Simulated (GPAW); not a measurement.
# Geometry or basis: what sets the conductance of ethane-1,2-diamine between two Cu chains

Aim: the conductance of ethane-1,2-diamine between two Cu chains after relaxation, and whether geometry, basis or functional moves it most.

Method: GPAW LCAO, PAW setups; relaxation of the junction within the symmetry of its start, lead ends held, in the first sound run; inputs show where later runs differ, in GPAW 26.7.0.

Most raw output is cut from this account.

## 1. Set-up

The cell holds 24 atoms: 12 Cu, 2 N, 8 H and 2 C. Its edges and angles: a = 9.048 Å, b = 9.000 Å, c = 32.554 Å, α = 90.0°, β = 90.0°, γ = 90.0°. Regions: left lead, 6 atoms (6 Cu); channel, 12 atoms (2 N, 8 H and 2 C); right lead, 6 atoms (6 Cu). Vacuum lies along a and b. The structure is stacked along c, and the current runs across the ab planes.

## 2. Relaxation

Transmission follows bond lengths closely, so the atoms between the held lead ends are relaxed first, within whatever symmetry the start has.

Contents of run.py:

```python
import json
from ase import Atoms
from ase.constraints import FixAtoms
from ase.optimize import BFGS
from gpaw import GPAW, FermiDirac

device = Atoms(
    ['Cu', 'Cu', 'Cu', 'Cu', 'Cu', 'Cu', 'N', 'H', 'H', 'H', 'H', 'C', 'C', 'H', 'H', 'H', 'H', 'N', 'Cu', 'Cu', 'Cu', 'Cu', 'Cu', 'Cu'],
    positions=[
        [4.52380, 4.50000, 1.15000],
        [4.52380, 4.50000, 3.45000],
        [4.52380, 4.50000, 5.75000],
        [4.52380, 4.50000, 8.05000],
        [4.52380, 4.50000, 10.35000],
        [4.52380, 4.50000, 12.65000],
        [3.85750, 4.50000, 14.50390],
        [3.25000, 5.31360, 14.59976],
        [3.25001, 3.68639, 14.59977],
        [5.48831, 5.38160, 15.46361],
        [5.48831, 3.61841, 15.46362],
        [4.84759, 4.50001, 15.57855],
        [4.20002, 4.50002, 16.97544],
        [3.55931, 5.38162, 17.09038],
        [3.55929, 3.61843, 17.09038],
        [5.79759, 3.68640, 17.95423],
        [5.79760, 5.31361, 17.95424],
        [5.19011, 4.50001, 18.05010],
        [4.52380, 4.50000, 19.90399],
        [4.52380, 4.50000, 22.20399],
        [4.52380, 4.50000, 24.50399],
        [4.52380, 4.50000, 26.80399],
        [4.52380, 4.50000, 29.10399],
        [4.52380, 4.50000, 31.40399]],
    cell=[[9.0476, 0.0, 0.0], [0.0, 9.0, 0.0], [0.0, 0.0, 32.55399]],
    pbc=True)

device.set_constraint(FixAtoms([0, 1, 2, 3, 4, 19, 20, 21, 22, 23]))
device.calc = GPAW(mode='lcao', basis='dzp', xc='PBE', h=0.18,
                   kpts={'size': (1, 1, 3), 'gamma': True},
                   symmetry={'tolerance': 1e-3, 'extra_ids': [1, 1, 1, 1, 1, 0, 0, 0, 0, 0, 0, 0, 0, 0, 0, 0, 0, 0, 0, 1, 1, 1, 1, 1]},
                   occupations=FermiDirac(0.1), maxiter=250,
                   mixer=dict(beta=0.1, nmaxold=8, weight=100.0),
                   convergence=dict(density=0.0001), txt='relax.txt')
path = []
opt = BFGS(device, maxstep=0.15)
opt.attach(lambda: path.append((device.get_potential_energy(), device.positions.tolist(), device.get_forces().tolist())))
relaxed = bool(opt.run(fmax=0.05, steps=50))
json.dump(dict(relaxed=relaxed, path=path, positions=device.positions.tolist(), moments=device.get_magnetic_moments().tolist(),
               forces=device.get_forces(apply_constraint=False).tolist()), open('result.json', 'w'))
```

Launch:

```sh
> OMP_NUM_THREADS=1 OPENBLAS_NUM_THREADS=1 python run.py
```

Wall time 16 min (1 thread of Arm Neoverse V1, shared host); peak memory 1.4 GiB.

Relaxation path (22 of 35):

| step | energy less that of the first step (eV) | largest force (eV/Å) |
| --- | --- | --- |
| 1 | 0.0000 | 0.9278 |
| 3 | -0.0790 | 0.3540 |
| 4 | -0.0924 | 0.2036 |
| 6 | -0.0991 | 0.1593 |
| 7 | -0.1018 | 0.1809 |
| 9 | -0.1083 | 0.1923 |
| 11 | -0.1173 | 0.2548 |
| 12 | -0.1217 | 0.2686 |
| 14 | -0.1291 | 0.1107 |
| 16 | -0.1322 | 0.3789 |
| 17 | -0.1364 | 0.2654 |
| 19 | -0.1574 | 0.5367 |
| 20 | -0.1649 | 0.3495 |
| 22 | -0.1883 | 0.2086 |
| 24 | -0.2052 | 0.1365 |
| 25 | -0.2088 | 0.0972 |
| 27 | -0.2232 | 0.1045 |
| 29 | -0.2268 | 0.0942 |
| 30 | -0.2274 | 0.0770 |
| 32 | -0.2286 | 0.0745 |
| 33 | -0.2288 | 0.0590 |
| 35 | -0.2306 | 0.0367 |

The atoms that moved most (Å):

| atom | dx | dy | dz | length |
| --- | --- | --- | --- | --- |
| Cu6 | -0.497 | 0.000 | -0.063 | 0.501 |
| Cu19 | 0.497 | 0.000 | 0.063 | 0.501 |
| H9 | -0.242 | -0.014 | 0.145 | 0.283 |
| H8 | -0.242 | 0.014 | 0.145 | 0.283 |
| H17 | 0.242 | 0.014 | -0.145 | 0.282 |
| H16 | 0.242 | -0.014 | -0.145 | 0.282 |
| N18 | 0.243 | 0.000 | -0.069 | 0.253 |
| N7 | -0.243 | 0.000 | 0.069 | 0.253 |

The relaxation lowered the energy of the cell by 0.231 eV (energies extrapolated to zero smearing; the optimiser's log prints free energies). The largest force left on a free atom is 0.037 eV/Å.

## 3. GPAW, dzp

The script solves lead and junction separately, takes H and S in the orbital basis, and joins semi-infinite leads through their self-energies; the dzp basis is the working standard.

This step: GPAW LCAO, PAW setups; Landauer transmission from Green's functions with principal layers (ASE), zero bias (GPAW 26.7.0).

Contents of run.py:

```python
import json
import numpy as np
from ase import Atoms
from ase.transport.calculators import TransportCalculator
from gpaw import GPAW, FermiDirac
from gpaw.lcao.tools import get_lcao_hamiltonian
from scipy.linalg import eigh

# The junction with lead layers at both ends, along the third cell vector
device = Atoms(
    ['Cu', 'Cu', 'Cu', 'Cu', 'Cu', 'Cu', 'N', 'H', 'H', 'H', 'H', 'C', 'C', 'H', 'H', 'H', 'H', 'N', 'Cu', 'Cu', 'Cu', 'Cu', 'Cu', 'Cu'],
    positions=[
        [4.52380, 4.50000, 1.15000],
        [4.52380, 4.50000, 3.45000],
        [4.52380, 4.50000, 5.75000],
        [4.52380, 4.50000, 8.05000],
        [4.52380, 4.50000, 10.35000],
        [4.02698, 4.50000, 12.58663],
        [3.61400, 4.50000, 14.57250],
        [3.00816, 5.32802, 14.74505],
        [3.00817, 3.67197, 14.74506],
        [5.37414, 5.39165, 15.31519],
        [5.37414, 3.60836, 15.31520],
        [4.74231, 4.50001, 15.53916],
        [4.30530, 4.50002, 17.01483],
        [3.67348, 5.39167, 17.23880],
        [3.67346, 3.60838, 17.23880],
        [6.03943, 3.67198, 17.80894],
        [6.03944, 5.32803, 17.80895],
        [5.43361, 4.50001, 17.98150],
        [5.02062, 4.50000, 19.96736],
        [4.52380, 4.50000, 22.20399],
        [4.52380, 4.50000, 24.50399],
        [4.52380, 4.50000, 26.80399],
        [4.52380, 4.50000, 29.10399],
        [4.52380, 4.50000, 31.40399]],
    cell=[[9.0476, 0.0, 0.0], [0.0, 9.0, 0.0], [0.0, 0.0, 32.55399]],
    pbc=True)

# One principal layer of the lead: the first 3 atoms of the device
lead = Atoms(
    ['Cu', 'Cu', 'Cu'],
    positions=[
        [4.52380, 4.50000, 1.15000],
        [4.52380, 4.50000, 3.45000],
        [4.52380, 4.50000, 5.75000]],
    cell=[[9.0476, 0.0, 0.0], [0.0, 9.0, 0.0], [0.0, 0.0, 6.9]],
    pbc=True)

settings = dict(mode='lcao', basis='dzp', xc='PBE', h=0.18,
                occupations=FermiDirac(0.1), maxiter=250,
                mixer=dict(beta=0.1, nmaxold=8, weight=100.0),
                convergence=dict(density=0.0001))
energies = np.arange(-2, 2 + 1e-9, 0.025)
eta = 0.0001
n1, n2 = 1, 1
# k and -k transmit alike, so half of the mesh across the current serves
mesh = [(i, j) for i in range(n1) for j in range(n2) if (i, j) <= (-i % n1, -j % n2)]
weights = np.array([1 if (i, j) == (-i % n1, -j % n2) else 2 for i, j in mesh]) / (n1 * n2)


def ground_state(atoms, size, txt):
    atoms.calc = GPAW(kpts={'size': size, 'gamma': True}, symmetry={'tolerance': 1e-3}, txt=txt, **settings)
    atoms.get_potential_energy()
    return atoms.calc.get_fermi_level()


def blocks(atoms, fermi, points, nz, cells):
    """H - E_F S and S between cell 0 and the cells above it, at each point across the current."""
    kz = np.arange(nz) / nz
    calc = atoms.calc.fixed_density(kpts=[(*k, z) for k in points for z in kz], symmetry='off', txt=None)
    H, S = get_lcao_hamiltonian(calc)
    H = (H - fermi * S).reshape(len(H), len(points), nz, *S.shape[1:])
    S = S.reshape(H.shape[1:])
    phases = [np.exp(-2j * np.pi * kz * R) / nz for R in cells]
    return [(np.einsum('skzij,z->ksij', H, p), np.einsum('kzij,z->kij', S, p)) for p in phases]


def pair(a, b):
    return np.block([[a, b], [b.T.conj(), a]])


def count_channels(h, s, cells, nk=240):
    """Half the number of times that the lead's bands cross each energy, unfolded to its shortest repeat."""
    b = len(h) // cells
    bands = []
    for k in (np.arange(nk + 1) + 0.5) / nk:
        hk, sk = h[:b, :b].copy(), s[:b, :b].copy()
        for R in range(1, cells):
            phase, block = np.exp(2j * np.pi * k * R), slice(R * b, (R + 1) * b)
            hk += h[:b, block] * phase + (h[:b, block] * phase).T.conj()
            sk += s[:b, block] * phase + (s[:b, block] * phase).T.conj()
        w, u = eigh(sk)
        x = u[:, w > 1e-5] / w[w > 1e-5]**0.5  # drop near-dependent combinations
        bands.append(np.r_[eigh(x.T.conj() @ hk @ x, eigvals_only=True), [1e9] * (w <= 1e-5).sum()])
    below = np.array(bands)[:, :, None] < energies
    return (below[1:] != below[:-1]).sum((0, 1)) / 2


fermi_lead = ground_state(lead, (1, 1, 16), 'lead.txt')
fermi_device = ground_state(device, (1, 1, 3), 'device.txt')
T, channels, eigen, tail, misfit, shifts = [], [], [], 0.0, 0.0, []
for first in range(0, len(mesh), 192):
    points = [(i / n1, j / n2) for i, j in mesh[first:first + 192]]
    (H0k, S0k), (H1k, S1k), (H2k, _) = blocks(lead, fermi_lead, points, 5, range(3))
    [(Hk, Sk)] = blocks(device, fermi_device, points, 2, [0])
    tail = max(tail, abs(H2k).max())
    for H0, S0, H1, S1, H, S in zip(H0k, S0k, H1k, S1k, Hk, Sk):
        n = len(S0)
        # Shift the lead onto the potential of the device's first layer
        shift = ((H[:, 0, 0] - H0[:, 0, 0]) / S0[0, 0]).real.mean()
        shifts.append(shift)
        misfit = max(misfit, abs(H[:, :n, :n] - H0 - shift * S0).max())
        Tk, Ck, Ek = [], [], []
        for s in range(len(H)):
            t = s % len(H0)  # a lead without moments serves both spins
            h1, s1 = pair(H0[t] + shift * S0, H1[t] + shift * S1), pair(S0, S1)
            leads = dict(h1=h1, s1=s1, energies=energies, eta=eta, eta1=eta, eta2=eta)
            calc = TransportCalculator(h=H[s], s=S, eigenchannels=3, **leads)
            Tk.append(calc.get_transmission())
            Ek.append(np.sort(calc.eigenchannels_ne, axis=0)[::-1])
            Ck.append(count_channels(h1, s1, 6))
        T.append(Tk)
        channels.append(Ck)
        eigen.append(Ek)
T, channels = np.array(T), np.array(channels)
mean, open_channels = np.einsum('kse,k->se', T, weights), np.einsum('kse,k->se', channels, weights)

print(f'basis functions: device {len(S)}, principal layer {n}')
print(f'Fermi level: lead {fermi_lead:.4f} eV, device {fermi_device:.4f} eV; lead shifted by {np.mean(shifts):.4f} eV')
print(f'largest coupling past the next layer {tail:.2e} eV, largest misfit of the first layer {misfit:.3f} eV')
print('  E-E_F (eV)   ' + 'T (one spin)  channels')
for e, t, c in zip(energies, mean.T, open_channels.T):
    print(f'{e:10.3f}  ', *[f'{x:11.4e}' for x in t], *[f'{x:9.4f}' for x in c])

kT = 8.617333e-5 * 300
fine = np.linspace(energies[0], energies[-1], 4001)
both = np.exp(np.interp(fine, energies, np.log(np.maximum(mean.sum(0) * 2 / len(mean), 1e-30))))
fermi = lambda mu: 1 / (1 + np.exp(np.clip((fine - mu) / kT, -200, 200)))
slope = fermi(0) * (1 - fermi(0)) / kT
G = np.trapezoid(both * slope, fine) / 2
seebeck = -np.trapezoid(both * slope * fine, fine) / (2 * G * 300) * 1e6
print(f'conductance at 300 K: {G:.5g} G0 a cell; thermopower {seebeck:.4g} uV/K')
bias = [0.1, 0.2, 0.5, 1.0, 1.5, 2.0]
current = [38.74 * np.trapezoid(both * (fermi(V / 2) - fermi(-V / 2)), fine) for V in bias]
for V, I in zip(bias, current):
    print(f'current from the zero-bias T(E) at {V} V: {I:.5g} uA')
zero = abs(energies).argmin()
json.dump(dict(energies=energies.tolist(), T=mean.tolist(), channels=open_channels.tolist(), G=G, seebeck=seebeck,
               bias=bias, current=current, tail=tail, misfit=misfit, shift=np.mean(shifts), n_device=len(S), n_lead=n,
               fermi=[fermi_lead, fermi_device], energy=device.get_potential_energy(),
               moments=device.get_magnetic_moments().tolist(), mesh=mesh, weights=weights.tolist(),
               T_k=T[:, :, zero].tolist(), eigen=np.array(eigen[0]).tolist()), open('result.json', 'w'))
```

Elapsed: 80 s, on 1 thread; peak memory 1.5 GiB.

This step gave:

| Property | Result |
| --- | --- |
| conductance | 0.009030 G₀ |
| largest coupling past the next principal layer | 4.59e-5 eV |
| largest misfit of the first principal layer | 0.02739 eV |
| shift that aligns the lead | 0.001600 eV |
| basis functions of the junction | 272 |
| basis functions of a principal layer | 45 |
| transmission at the Fermi level (one spin) | 0.009101 |

One spin. Transmission, zone mean against energy, zero at the Fermi level:

```
energy (eV)  transmission, zone mean
     -2.000                   0.0103
     -1.800                  0.00937
     -1.750                    0.232
     -1.600                    0.136
     -1.525                    0.559
     -1.400                   0.0125
     -1.200                   0.0217
     -1.000                   0.0177
     -0.800                   0.0170
     -0.600                   0.0153
     -0.400                   0.0126
     -0.200                  0.00824
      0.000                  0.00910
      0.200                   0.0109
      0.400                   0.0124
      0.600                   0.0140
      0.800                   0.0160
      1.000                   0.0188
      1.200                   0.0232
      1.400                   0.0305
      1.600                   0.0433
      1.800                   0.0674
      2.000                    0.118
```

Not self-consistent under bias; the bias window is split evenly. Current through one cell, from the zero-bias transmission against bias:

| bias (V) | current through one cell, from the zero-bias transmission (μA) |
| --- | --- |
| 0.100 | 0.0698 |
| 0.200 | 0.138 |
| 0.500 | 0.357 |
| 1.000 | 0.826 |
| 1.500 | 1.40 |
| 2.000 | 2.06 |

The transmission of the three most open eigenchannels by energy, zero at the Fermi level:

```csv
energy (eV),channel 1,channel 2,channel 3
-2.000,0.0103,0,0
-1.900,0.0118,0,0
-1.800,0.00937,3.0e-12,0
-1.700,0.0714,0.00139,3.0e-4
-1.600,0.135,8.1e-4,6.9e-5
-1.500,0.558,6.3e-4,3.5e-5
-1.400,0.0121,4.2e-4,1.8e-5
-1.300,0.0195,2.7e-4,6.0e-6
-1.200,0.0209,5.0e-4,2.4e-4
-1.100,0.0181,5.2e-4,1.9e-4
-1.000,0.0171,4.3e-4,1.5e-4
-0.900,0.0168,3.6e-4,1.3e-4
-0.800,0.0165,3.2e-4,1.2e-4
-0.700,0.0159,3.0e-4,1.1e-4
-0.600,0.0149,2.8e-4,1.1e-4
-0.500,0.0108,2.5e-4,9.6e-5
-0.400,0.0123,2.0e-4,8.3e-5
-0.300,0.0114,1.2e-4,6.2e-5
-0.200,0.00820,3.7e-5,4.2e-7
-0.100,0.00742,0,0
0.000,0.00910,0,0
0.100,0.0101,0,0
0.200,0.0109,0,0
0.300,0.0116,0,0
0.400,0.0124,0,0
0.500,0.0132,0,0
0.600,0.0140,0,0
0.700,0.0149,0,0
0.800,0.0160,0,0
0.900,0.0173,0,0
1.000,0.0188,0,0
1.100,0.0208,0,0
1.200,0.0232,0,0
1.300,0.0264,0,0
1.400,0.0305,0,0
1.500,0.0360,0,0
1.600,0.0433,0,0
1.700,0.0534,0,0
1.800,0.0674,0,0
1.900,0.0877,0,0
2.000,0.118,0,0
```

Couplings past the next layer reach 4.6e-5 eV, small enough to drop; the matrix elements of the cell's first layer differ from the bulk lead's by up to 0.027 eV. That layer keeps its own values in the calculation, and only beyond it is the lead taken as perfect. The Fermi levels of lead and junction count from different zeros of potential, one for each periodic cell; with both set to zero, the small remaining shift is what aligns them. By hand: G = 0.009030 × 77.48 μS = 0.700 μS, a resistance of 1429 kΩ; at 0.1 V a linear junction would pass 0.0700 μA, and the integral over the bias window gives 0.0698 μA.

## 4. Single-zeta polarised basis

One radial function a shell plus polarisation makes the matrices smaller; the question is what that costs.

Edit run.py of step 3 so:

```diff
@@ -49,3 +49,3 @@
 
-settings = dict(mode='lcao', basis='dzp', xc='PBE', h=0.18,
+settings = dict(mode='lcao', basis='szp(dzp)', xc='PBE', h=0.18,
                 occupations=FermiDirac(0.1), maxiter=250,
```

Wall time 65 s (1 thread); peak memory 1.5 GiB.

This step gave:

- conductance: 0.01198 G₀
- largest coupling past the next principal layer: 4.61e-5 eV
- largest misfit of the first principal layer: 0.03758 eV
- shift that aligns the lead: -0.01398 eV
- basis functions of the junction: 176
- basis functions of a principal layer: 27
- transmission at the Fermi level (one spin): 0.01219

One spin. The transmission, zone mean by energy, zero at the Fermi level:

energy (eV), transmission, zone mean and a bar:
```
   -2.000      0.006 
   -1.800      0.007 
   -1.600      0.026 #
   -1.400      0.835 ##############################
   -1.200      0.036 #
   -1.000      0.032 #
   -0.800      0.027 #
   -0.600      0.022 #
   -0.400      0.019 
   -0.200      0.012 
    0.000      0.012 
    0.200      0.016 
    0.400      0.019 
    0.600      0.022 #
    0.800      0.026 #
    1.000      0.031 #
    1.200      0.038 #
    1.400      0.049 ##
    1.600      0.067 ##
    1.800      0.096 ###
    2.000      0.146 #####
```

Not self-consistent under bias; the bias window is split evenly. The current through one cell, from the zero-bias transmission by bias:

```
bias (V)  current through one cell, from the zero-bias transmission (μA)
   0.100                                                          0.0922
   0.200                                                           0.182
   0.500                                                           0.494
   1.000                                                            1.21
   1.500                                                            2.10
   2.000                                                            3.19
```

The transmission of the three most open eigenchannels by energy, zero at the Fermi level:

| energy (eV) | channel 1 | channel 2 | channel 3 |
| --- | --- | --- | --- |
| -2.000 | 0.00605 | 0 | 0 |
| -1.900 | 0.00667 | 0 | 0 |
| -1.800 | 0.00666 | 0 | 0 |
| -1.700 | 0.00935 | 0.00174 | 5.4e-6 |
| -1.600 | 0.0243 | 0.00132 | 1.8e-5 |
| -1.500 | 0.0471 | 9.8e-4 | 1.9e-5 |
| -1.400 | 0.835 | 1.3e-5 | 9.3e-6 |
| -1.300 | 0.0275 | 7.9e-4 | 3.0e-6 |
| -1.200 | 0.0331 | 0.00265 | 6.0e-4 |
| -1.100 | 0.0302 | 0.00231 | 4.5e-4 |
| -1.000 | 0.0300 | 0.00148 | 3.4e-4 |
| -0.900 | 0.0277 | 0.00115 | 3.3e-4 |
| -0.800 | 0.0255 | 0.00101 | 2.6e-4 |
| -0.700 | 0.0228 | 9.4e-4 | 2.1e-4 |
| -0.600 | 0.0207 | 9.0e-4 | 2.1e-4 |
| -0.500 | 0.0214 | 9.0e-4 | 2.8e-4 |
| -0.400 | 0.0181 | 6.2e-4 | 1.9e-4 |
| -0.300 | 0.0172 | 3.3e-4 | 1.6e-4 |
| -0.200 | 0.0124 | 1.0e-4 | 3.9e-8 |
| -0.100 | 0.00772 | 3.9e-12 | 0 |
| 0.000 | 0.0122 | 0 | 0 |
| 0.100 | 0.0145 | 0 | 0 |
| 0.200 | 0.0163 | 0 | 0 |
| 0.300 | 0.0179 | 0 | 0 |
| 0.400 | 0.0194 | 0 | 0 |
| 0.500 | 0.0209 | 0 | 0 |
| 0.600 | 0.0224 | 0 | 0 |
| 0.700 | 0.0240 | 0 | 0 |
| 0.800 | 0.0259 | 0 | 0 |
| 0.900 | 0.0281 | 0 | 0 |
| 1.000 | 0.0307 | 0 | 0 |
| 1.100 | 0.0340 | 0 | 0 |
| 1.200 | 0.0379 | 0 | 0 |
| 1.300 | 0.0429 | 0 | 0 |
| 1.400 | 0.0491 | 0 | 0 |
| 1.500 | 0.0569 | 0 | 0 |
| 1.600 | 0.0669 | 0 | 0 |
| 1.700 | 0.0797 | 0 | 0 |
| 1.800 | 0.0962 | 0 | 0 |
| 1.900 | 0.118 | 0 | 0 |
| 2.000 | 0.146 | 0 | 0 |

The conductance, 0.0120 G₀, lies 33 % above that of the dzp run. At -0.125 eV T drops to or jumps from 0.00327 where the lead's channel count changes: a band edge of the lead lies in the thermal window, and enters the average.

## 5. GPAW, sz: basis = "sz(dzp)"

The minimal basis is the cheapest rung: no second zeta and no polarisation.

Edit run.py of step 4 so:

```diff
@@ -49,3 +49,3 @@
 
-settings = dict(mode='lcao', basis='szp(dzp)', xc='PBE', h=0.18,
+settings = dict(mode='lcao', basis='sz(dzp)', xc='PBE', h=0.18,
                 occupations=FermiDirac(0.1), maxiter=250,
```

The job ended after 50 s (1 thread; peak memory 1.4 GiB).

Numbers from this step:

| Item | Value |
| --- | --- |
| conductance | 0.009896 G₀ |
| largest coupling past the next principal layer | 4.64e-5 eV |
| largest misfit of the first principal layer | 0.04870 eV |
| shift that aligns the lead | 0.004276 eV |
| basis functions of the junction | 96 |
| basis functions of a principal layer | 18 |
| transmission at the Fermi level (one spin) | 0.01003 |

The conductance, 0.00990 G₀, lies 10 % above that of the dzp run.

## 6. RPBE in the dzp basis: xc = "RPBE"

Back in the dzp basis, the functional changes from PBE to RPBE, to set the spread between functionals beside that between bases.

Edit run.py of step 5 so:

```diff
@@ -49,3 +49,3 @@
 
-settings = dict(mode='lcao', basis='sz(dzp)', xc='PBE', h=0.18,
+settings = dict(mode='lcao', basis='dzp', xc='RPBE', h=0.18,
                 occupations=FermiDirac(0.1), maxiter=250,
```

Elapsed: 81 s, on 1 thread; peak memory 1.5 GiB.

Numbers from this step:

```yaml
conductance: 0.008936 G₀
largest_coupling_past_the_next_principal_layer: 5.01e-5 eV
largest_misfit_of_the_first_principal_layer: 0.02458 eV
shift_that_aligns_the_lead: 0.002213 eV
basis_functions_of_the_junction: 272
basis_functions_of_a_principal_layer: 45
transmission_at_the_fermi_level_one_spin: 0.008999
```

The conductance, 0.00894 G₀, lies 1.0 % below that of the dzp run.

(Continued in part 2 of 2.)

[Logs are printed without paths, hosts, clocks, repeated set-up lines and the standing remarks that a program may print on its own settings, such as how far it seeks lower states.]

[Hosts, paths, dates, database ids (printed as entryN), source tags and the programs' standing remarks are cut or masked in the printed files.]
